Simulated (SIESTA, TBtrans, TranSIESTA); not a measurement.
# 9 atomic layers of ZnSe(001), Se-terminated, between Fe(100) leads: electron transport, part 3 of 4

How much does the conductance of 9 atomic layers of ZnSe(001), Se-terminated, between Fe(100) leads change when one lead's moments are turned? The current runs along the third cell vector; the first and last atoms are layers of the leads.

SIESTA 5.4.2, TranSIESTA 5.4.2 and TBtrans 5.4.2; LDA, numerical atomic orbitals (SZP), PseudoDojo norm-conserving files converted to PSML; Green functions with half-infinite leads (the session's first sound run).

So far. Step 2 (Bulk run of the lead): SIESTA lists orbital radii in bohr. The longest on the lead's atoms, 6.52 bohr, is 3.45 Å, so two such orbitals overlap up to 6.90 Å; the nearest atoms of layers two apart are 10.11 Å apart. The projectors of the pseudopotentials let the Hamiltonian reach a little farther than the overlap. Step 3 (Self-consistent junction, 0 V, case parallel): The open region is not held to a fixed charge; it ends 9.1e-4 electron over neutrality, which is small.

## 4. Transmission at zero bias, case parallel

This step: LDA, numerical atomic orbitals (SZP), PseudoDojo norm-conserving files converted to PSML; open system by non-equilibrium Green functions (TBtrans 5.4.2).

With the Hamiltonian fixed, the transmission follows on an energy grid along the real axis; no further self-consistency is needed.

TBT.fdf

```
TS.Voltage 0 eV
%block TBT.k
  12 0 0 0.0
  0 12 0 0.0
  0 0 1 0.0
%endblock TBT.k
%block TBT.Contour.line
  from -1.02 eV to 1.02 eV
  delta 0.04 eV
  method mid-rule
%endblock TBT.Contour.line
TBT.T.Bulk true
TBT.DOS.Gf true
TBT.T.Eig 0
TBT.Elecs.Eta 0.0001 eV
%include DEV.fdf
```

On the command line:

```sh
> OMP_NUM_THREADS=1 mpirun -n 4 tbtrans TBT.fdf > parallel.tbt0.out
```

The program printed:

```text
[set-up: chosen lines alone; mixer, timer, moment and ruler lines and repeats of a warning are left out throughout]
                           *  WELCOME TO TBtrans  *
reinit: Reading from file TBT.fdf
reinit: System Label: DEV
tbt: Number of transport k-points = 74
tbt: Electronic temperature (reference)             =  300.0000 K
tbt: No applied bias
tbt:           >> Electrodes <<
tbt: >> Left
tbt:   Chemical shift                               =    0.000000 eV
tbt:   Electronic temperature                       =  300.000000 K
tbt:   Electrode self-energy imaginary Eta          =  0.1000E-03 eV
tbt: >> Right
tbt:   Chemical shift                               =    0.000000 eV
tbt:   Electronic temperature                       =  300.000000 K
tbt:   Electrode self-energy imaginary Eta          =  0.1000E-03 eV
ts:              >> TBtrans contour <<
 Left principal cell is perfect!
 Right principal cell is perfect!
Region (19): [A]-device
  [ 13 -- 31 ]
  [ 1 -- 12 ]
  [ 13 -- 18 ]
  [ 32 -- 43 ]
  [ 25 -- 31 ]
Region (4): [TRI] device region
tbt: [memory] sum of electrode and sparse: 12.819 MB
tbt: Estimated file size of DEV.TBT_UP.nc: 8.172 MB
[...]
Currents (ensure entire Fermi function window):
Left -> Right, V [V] / I [A]:  0.00000     V /  0.00000     A
Left -> Right, V [V] / P [W]:  0.00000     V /  0.00000     W
[...]
tbt: Estimated file size of DEV.TBT_DN.nc: 8.172 MB
[...]
Currents (ensure entire Fermi function window):
Left -> Right, V [V] / I [A]:  0.00000     V /  0.00000     A
Left -> Right, V [V] / P [W]:  0.00000     V /  0.00000     W
```

Run time: 13 min. Hardware: 4 MPI ranks of Arm Neoverse V1, shared host; peak memory 0.27 GiB.

This step gave:

```yaml
transmission_of_spin_up: 0.003856
transmission_of_spin_down: 0.002939
open_channels_spin_up: 4.273
open_channels_spin_down: 1.346
conductance: 0.003238 G₀
conductance_per_area: 1.57e12 S/m²
```

Each spin. Transmission against energy, zero at the Fermi level:

```csv
energy (eV),up,down
-1.000,0.00741,5.9e-4
-0.920,0.0106,9.1e-4
-0.880,0.00507,0.00132
-0.800,0.0135,0.00311
-0.720,0.00937,0.0297
-0.640,0.00502,0.00430
-0.600,0.00436,0.00164
-0.520,0.00371,0.00106
-0.440,0.00375,9.6e-4
-0.360,0.00643,0.00144
-0.320,0.00522,0.00309
-0.240,0.00464,0.00114
-0.160,0.00349,1.6e-4
-0.120,0.00329,1.1e-4
-0.040,0.00448,6.3e-4
0.000,0.00386,0.00294
0.040,0.00421,0.00410
0.120,0.00400,8.4e-4
0.160,0.00441,3.2e-4
0.200,0.00502,3.1e-4
0.240,0.00401,0.0291
0.320,0.00405,0.00114
0.360,0.00401,0.0110
0.440,0.00442,0.0136
0.520,0.00503,0.00103
0.600,0.00603,0.00232
0.640,0.00619,3.0e-4
0.720,0.00718,0.00128
0.800,0.00862,0.00252
0.880,0.0107,0.00464
0.920,0.0119,0.00589
1.000,0.0152,0.00594
```

At the mean Fermi level; k in fractions of b1, b2. Transmission by k, spin up, the first 40 of 74 rows:

```csv
k1,k2,weight,t
-0.4167,0,0.01389,0.01696
-0.3333,0,0.01389,0.01816
-0.25,0,0.01389,0.008475
-0.1667,0,0.01389,0.001529
-0.08333,0,0.01389,0.003606
0,0,0.006944,0.01972
0.5,0,0.006944,0.02218
-0.4167,0.08333,0.01389,0.007021
-0.3333,0.08333,0.01389,0.006893
-0.25,0.08333,0.01389,0.006208
-0.1667,0.08333,0.01389,0.003071
-0.08333,0.08333,0.01389,0.003228
0,0.08333,0.01389,0.0036
0.08333,0.08333,0.01389,0.003228
0.1667,0.08333,0.01389,0.003071
0.25,0.08333,0.01389,0.006208
0.3333,0.08333,0.01389,0.006893
0.4167,0.08333,0.01389,0.007021
0.5,0.08333,0.01389,0.01113
-0.4167,0.1667,0.01389,4.79e-4
-0.3333,0.1667,0.01389,7.72e-4
-0.25,0.1667,0.01389,0.002137
-0.1667,0.1667,0.01389,9.75e-4
-0.08333,0.1667,0.01389,0.003261
0,0.1667,0.01389,0.001517
0.08333,0.1667,0.01389,0.003261
0.1667,0.1667,0.01389,9.75e-4
0.25,0.1667,0.01389,0.002137
0.3333,0.1667,0.01389,7.72e-4
0.4167,0.1667,0.01389,4.79e-4
0.5,0.1667,0.01389,0.001225
-0.4167,0.25,0.01389,2.22e-4
-0.3333,0.25,0.01389,2.01e-4
-0.25,0.25,0.01389,9.76e-5
-0.1667,0.25,0.01389,0.002154
-0.08333,0.25,0.01389,0.006245
0,0.25,0.01389,0.008457
0.08333,0.25,0.01389,0.006245
0.1667,0.25,0.01389,0.002154
0.25,0.25,0.01389,9.76e-5
```

Mulliken DOS an atom, spin up over height of the atomic layer and energy from the Fermi level.

Ten even steps from '0' (0.01 states/eV) to '9' (3.00 states/eV), each cell a mean:
```
00000000000000
00000000000000
00000000000000
00000000000000
00000000000000
00000000000000
00000000000000
10000000000001
10000000000011
20000000000022
21000000000122
21000000000122
21000000000122
21000000000122
31000000000132
32000000000232
32000000000232
42000000000243
63000000000365
93000000000398
74000000000477
76000000000677
```
Columns: height of the atomic layer (Å) from 9.20 to 28.4 (not evenly spaced); rows upwards: energy from the Fermi level (eV) from -1 to 1.

At the mean Fermi level; k in fractions of b1, b2. Transmission by k, spin down, the first 40 of 74 rows:

```csv
k1,k2,weight,t
-0.4167,0,0.01389,5.39e-6
-0.3333,0,0.01389,9.83e-4
-0.25,0,0.01389,7.33e-4
-0.1667,0,0.01389,7.89e-6
-0.08333,0,0.01389,4.88e-4
0,0,0.006944,3.25e-5
0.5,0,0.006944,2.06e-10
-0.4167,0.08333,0.01389,0.01669
-0.3333,0.08333,0.01389,5.54e-4
-0.25,0.08333,0.01389,0.003329
-0.1667,0.08333,0.01389,6.73e-6
-0.08333,0.08333,0.01389,8.81e-6
0,0.08333,0.01389,4.85e-4
0.08333,0.08333,0.01389,8.81e-6
0.1667,0.08333,0.01389,6.73e-6
0.25,0.08333,0.01389,0.003329
0.3333,0.08333,0.01389,5.54e-4
0.4167,0.08333,0.01389,0.01669
0.5,0.08333,0.01389,1.39e-9
-0.4167,0.1667,0.01389,2.47e-4
-0.3333,0.1667,0.01389,0.004514
-0.25,0.1667,0.01389,5.66e-5
-0.1667,0.1667,0.01389,2.57e-6
-0.08333,0.1667,0.01389,8.49e-6
0,0.1667,0.01389,7.98e-6
0.08333,0.1667,0.01389,8.49e-6
0.1667,0.1667,0.01389,2.57e-6
0.25,0.1667,0.01389,5.66e-5
0.3333,0.1667,0.01389,0.004514
0.4167,0.1667,0.01389,2.47e-4
0.5,0.1667,0.01389,1.16e-9
-0.4167,0.25,0.01389,6.24e-4
-0.3333,0.25,0.01389,0.01922
-0.25,0.25,0.01389,7.15e-4
-0.1667,0.25,0.01389,5.58e-5
-0.08333,0.25,0.01389,0.003455
0,0.25,0.01389,7.35e-4
0.08333,0.25,0.01389,0.003455
0.1667,0.25,0.01389,5.58e-5
0.25,0.25,0.01389,7.15e-4
```

Mulliken DOS an atom, spin down over height of the atomic layer and energy from the Fermi level.

Values in states/eV, 22 rows by 14 columns, each cell a mean:
```
0.96 1.02 0.16 0.04 0.03 0.01 0.01 0.01 0.03 0.04 0.17 1.04 0.98 1.26
0.75 0.78 0.09 0.03 0.03 0.01 0.01 0.01 0.03 0.03 0.09 0.79 0.77 1.01
0.55 0.70 0.08 0.03 0.02 0.01 0.01 0.01 0.02 0.03 0.08 0.71 0.57 0.79
0.36 0.53 0.05 0.02 0.01 0.00 0.00 0.00 0.01 0.02 0.05 0.53 0.37 0.59
0.24 0.56 0.08 0.03 0.01 0.00 0.00 0.00 0.01 0.03 0.08 0.57 0.25 0.45
0.20 0.72 0.13 0.05 0.02 0.00 0.01 0.00 0.02 0.05 0.13 0.72 0.20 0.39
0.16 0.67 0.12 0.04 0.01 0.00 0.00 0.00 0.01 0.04 0.11 0.64 0.15 0.33
0.13 0.58 0.09 0.03 0.01 0.00 0.00 0.00 0.01 0.03 0.09 0.60 0.13 0.28
0.17 1.07 0.21 0.06 0.02 0.01 0.01 0.01 0.02 0.05 0.18 0.99 0.16 0.28
0.19 0.64 0.09 0.02 0.01 0.00 0.00 0.00 0.01 0.02 0.09 0.64 0.18 0.20
0.32 1.37 0.18 0.04 0.02 0.00 0.01 0.00 0.02 0.04 0.18 1.37 0.31 0.22
0.35 1.54 0.16 0.02 0.01 0.00 0.00 0.00 0.02 0.02 0.16 1.48 0.33 0.24
0.32 0.52 0.04 0.01 0.00 0.00 0.00 0.00 0.00 0.01 0.04 0.52 0.31 0.12
0.69 0.93 0.13 0.02 0.02 0.00 0.00 0.00 0.02 0.02 0.12 0.86 0.63 0.19
0.60 0.73 0.15 0.02 0.02 0.00 0.01 0.00 0.02 0.02 0.15 0.73 0.61 0.28
0.43 0.45 0.11 0.01 0.01 0.00 0.00 0.00 0.01 0.02 0.12 0.51 0.52 0.42
0.51 0.54 0.13 0.02 0.02 0.00 0.00 0.00 0.02 0.01 0.12 0.51 0.52 0.53
0.62 0.63 0.15 0.02 0.02 0.00 0.01 0.00 0.02 0.02 0.15 0.63 0.71 0.84
0.76 0.88 0.27 0.03 0.05 0.01 0.01 0.01 0.05 0.03 0.27 0.86 0.80 0.84
0.92 1.00 0.20 0.02 0.03 0.01 0.01 0.01 0.03 0.02 0.20 0.96 0.94 1.00
0.96 0.92 0.14 0.01 0.02 0.00 0.00 0.00 0.02 0.01 0.14 0.89 1.00 1.09
0.97 0.84 0.10 0.01 0.01 0.00 0.00 0.00 0.01 0.01 0.10 0.83 1.04 1.14
```
Columns: height of the atomic layer (Å) from 9.20 to 28.4 (not evenly spaced); rows upwards: energy from the Fermi level (eV) from -1 to 1.

Each spin. Table of open channels of the lead by energy, zero at the Fermi level:

```csv
energy (eV),up,down
-1.000,5.23,5.23
-0.920,4.82,5.07
-0.800,5.23,4.32
-0.720,5.17,4.24
-0.600,4.87,3.34
-0.520,4.84,2.54
-0.440,4.56,1.98
-0.320,4.70,1.85
-0.240,4.22,1.73
-0.160,4.19,1.65
-0.040,4.08,1.48
0.000,4.27,1.35
0.040,4.35,1.46
0.160,3.75,1.68
0.240,3.00,1.86
0.320,2.75,1.78
0.440,2.26,2.22
0.520,2.16,2.41
0.600,2.21,2.86
0.720,2.27,3.58
0.800,2.27,4.33
0.920,2.38,4.69
1.000,2.44,5.21
```

Each spin; device region. Density of states against energy, zero at the Fermi level; read off at these points; values in states/eV:

```csv
energy (eV),up,down
-1.000,24.5,10.1
-0.920,21.0,9.98
-0.800,22.1,9.83
-0.760,23.1,10.4
-0.720,17.7,9.64
-0.600,11.3,6.23
-0.520,8.98,5.29
-0.440,8.39,4.09
-0.320,7.81,6.09
-0.240,7.27,7.97
-0.160,7.05,3.64
-0.040,6.84,10.5
0.000,6.60,9.22
0.040,6.63,8.50
0.160,5.47,2.92
0.240,3.96,7.35
0.320,3.06,2.83
0.440,2.11,4.21
0.520,1.94,4.63
0.600,2.03,4.80
0.720,1.88,5.38
0.800,1.84,7.07
0.920,1.84,9.28
1.000,1.84,11.1
```

The conductance is 0.00324 G0. By hand: With G0 = 2e²/h = 77.48 µS, G = 0.00324 × 77.48 µS = 0.251 µS, a resistance of 3.99 MΩ a cell. Per area that is a resistance of 0.639 Ω µm². The largest transmission for spin up lies at k = (0.50, 0.00), 0.022. The largest transmission for spin down lies at k = (-0.25, 0.33), 0.031.

## 5. The second electrode, moments turned, case antiparallel

This step: LDA, numerical atomic orbitals (SZP), PseudoDojo norm-conserving files converted to PSML; periodic bulk run (SIESTA 5.4.2).

System of this step: principal layer of the right lead, moments turned. The cell holds 12 atoms: 12 Fe. Its edges and angles: a = 4.002 Å, b = 4.002 Å, c = 8.490 Å, α = 90.0°, β = 90.0°, γ = 90.0°. The structure's axis is c.

With opposed moments the two leads differ, so the upper one needs an electrode run of its own, started with the moments turned.

ELECR.fdf

```
SystemLabel ELECR
NumberOfAtoms 12
NumberOfSpecies 3
%block ChemicalSpeciesLabel
  1 26 Fe
  2 34 Se
  3 30 Zn
%endblock ChemicalSpeciesLabel
LatticeConstant 1.0 Ang
%block LatticeVectors
  4.002224 0.000000 0.000000
  0.000000 4.002224 0.000000
  0.000000 0.000000 8.490000
%endblock LatticeVectors
AtomicCoordinatesFormat Ang
%block AtomicCoordinatesAndAtomicSpecies
  0.000000 0.000000 0.707500 1
  2.001112 2.001112 0.707500 1
  2.001112 0.000000 2.122500 1
  0.000000 2.001112 2.122500 1
  0.000000 0.000000 3.537500 1
  2.001112 2.001112 3.537500 1
  2.001112 0.000000 4.952500 1
  0.000000 2.001112 4.952500 1
  0.000000 0.000000 6.367500 1
  2.001112 2.001112 6.367500 1
  2.001112 0.000000 7.782500 1
  0.000000 2.001112 7.782500 1
%endblock AtomicCoordinatesAndAtomicSpecies
%block DM.InitSpin
  1 -2.50
  2 -2.50
  3 -2.50
  4 -2.50
  5 -2.50
  6 -2.50
  7 -2.50
  8 -2.50
  9 -2.50
  10 -2.50
  11 -2.50
  12 -2.50
%endblock DM.InitSpin
XC.Functional LDA
XC.Authors PW92
PAO.BasisSize SZP
PAO.EnergyShift 0.01 Ry
PAO.SplitNorm 0.15
Mesh.Cutoff 300 Ry
ElectronicTemperature 300 K
Spin polarized
MaxSCFIterations 200
SCF.MustConverge true
SCF.DM.Tolerance 0.0001
SCF.H.Tolerance 0.001 eV
SCF.Mixer.Method Pulay
SCF.Mixer.Weight 0.05
SCF.Mixer.History 10
WriteMullikenPop 1
%block kgrid.MonkhorstPack
  6 0 0 0.0
  0 6 0 0.0
  0 0 12 0.0
%endblock kgrid.MonkhorstPack
Diag.ParallelOverK true
TS.HS.Save true
TS.DE.Save true
```

On the command line:

```sh
> OMP_NUM_THREADS=1 mpirun -n 4 siesta ELECR.fdf > antiparallel.lead2.out
```

The program printed:

```text
[set-up: chosen lines alone; mixer, timer, moment and ruler lines and repeats of a warning are left out throughout]
                           *  WELCOME TO SIESTA  *
reinit: Reading from file ELECR.fdf
reinit: System Label: ELECR
Semicore shell(s) with  8 electrons included in the valence for Fe
Semicore shell(s) with 10 electrons included in the valence for Se
Semicore shell(s) with  8 electrons included in the valence for Zn
# WARNING: This information might be incomplete!
siesta: System type = bulk
initatomlists: Number of atoms, orbitals, and projectors:     12   156   216
redata: Spin configuration                          = collinear
redata: Mesh Cutoff                                 =   300.0000 Ry
redata: Max. number of SCF Iter                     =      200
Total number of electrons:   192.000000
siesta: k-grid: Number of k-points = 240
Attempting to read DM from file... Failed...
InitMesh: MESH = 48 x 48 x 90 = 207360
InitMesh: Mesh cutoff (required, used) =   300.000   310.579 Ry
[...]
iscf     Eharris(eV)        E_KS(eV)     FreeEng(eV)     dDmax    Ef(eV) dHmax(eV)
   scf:    1   -40806.938077   -40867.228611   -40867.249603  0.892436 -2.426901  6.960410
   scf:    2   -40871.279369   -40869.283731   -40869.305394  0.015385 -2.649530  6.248592
   scf:    3   -40880.724214   -40877.762590   -40877.790825  0.115674 -4.573122  0.364078
   scf:    4   -40877.848478   -40877.817742   -40877.845313  0.006258 -4.458700  0.126141
   scf:    5   -40877.887997   -40877.854292   -40877.878682  0.013098 -4.366631  0.210946
   scf:    6   -40877.861074   -40877.857735   -40877.881958  0.000575 -4.373612  0.174552
   scf:    7   -40877.871518   -40877.867502   -40877.891647  0.003557 -4.425974  0.019985
   scf:    8   -40877.867088   -40877.867305   -40877.891555  0.000572 -4.422663  0.008174
   scf:    9   -40877.868154   -40877.867714   -40877.891779  0.000712 -4.419264  0.006958
   scf:   10   -40877.868104   -40877.867900   -40877.891835  0.000553 -4.416265  0.007622
   scf:   11   -40877.868057   -40877.867971   -40877.891778  0.000574 -4.412603  0.014798
   scf:   12   -40877.867874   -40877.867926   -40877.891849  0.000570 -4.417502  0.001415
   scf:   13   -40877.867915   -40877.867921   -40877.891849  0.000029 -4.417934  0.000384
SCF Convergence by DM+H criterion
max |DM_out - DM_in|         :     0.0000286142
max |H_out - H_in|      (eV) :     0.0003836321
SCF cycle converged after 13 iterations
[...]
siesta: E_KS(eV) =           -40877.8679
[...]
Max    0.000000    constrained
[...]
siesta: Final energy (eV):
siesta:  Band Struct. =   -6903.850997
siesta:       Kinetic =   18905.332586
siesta:       Hartree =   10071.047358
siesta:         Edftu =       0.000000
siesta:       Eso     =       0.000000
siesta:    Ext. field =       0.000000
siesta:         Exch. =   -5308.667471
siesta:         Corr. =    -443.496560
siesta:     Bulk bias =       0.000000
siesta:   Exch.-corr. =   -5752.164031
siesta:  Ion-electron =  -40140.818307
siesta:       Ion-ion =  -23961.265527
siesta:       Ekinion =       0.000000
siesta: D3 dispersion =       0.000000
siesta:         Total =  -40877.867921
siesta:         Fermi =      -4.417934
[...]
WARNING: BASIS_ENTHALPY and BASIS_HARRIS_ENTHALPY files are deprecated. They will be removed in future releases.
[...]
Mulliken Atomic Populations:
Atom #   charge [q] valence [e]      Sz [e]  Species
     1     0.000000   16.000000   -2.106600  Fe
     2     0.000000   16.000000   -2.106600  Fe
     3     0.000000   16.000000   -2.106600  Fe
     4     0.000000   16.000000   -2.106600  Fe
     5     0.000000   16.000000   -2.106600  Fe
     6     0.000000   16.000000   -2.106600  Fe
     7    -0.000000   16.000000   -2.106600  Fe
     8    -0.000000   16.000000   -2.106600  Fe
     9    -0.000000   16.000000   -2.106600  Fe
    10    -0.000000   16.000000   -2.106600  Fe
    11    -0.000000   16.000000   -2.106600  Fe
    12    -0.000000   16.000000   -2.106600  Fe
-------------------------------------------
 Total     0.000000              -25.279204
[...]
Job completed
Job completed
```

Wall time 51 s (4 MPI ranks); peak memory 0.86 GiB.

This step gave:

| Quantity | Value |
| --- | --- |
| orbitals | 156 |

Mulliken moment by atom:

```csv
atom,Mulliken moment (μB)
Fe1,-2.11
Fe2,-2.11
Fe3,-2.11
Fe4,-2.11
Fe5,-2.11
Fe6,-2.11
Fe7,-2.11
Fe8,-2.11
Fe9,-2.11
Fe10,-2.11
Fe11,-2.11
Fe12,-2.11
```

(Continued in part 4 of 4.)

[Logs are printed without paths, hosts, clocks, repeated set-up lines and the standing remarks that a program may print on its own settings, such as how far it seeks lower states.]

[Hosts, paths, dates, database ids (printed as entryN), source tags and the programs' standing remarks are cut or masked in the printed files.]

[The hand estimate by Mott's formula is printed only where it lies within 25 % of the full integral.]
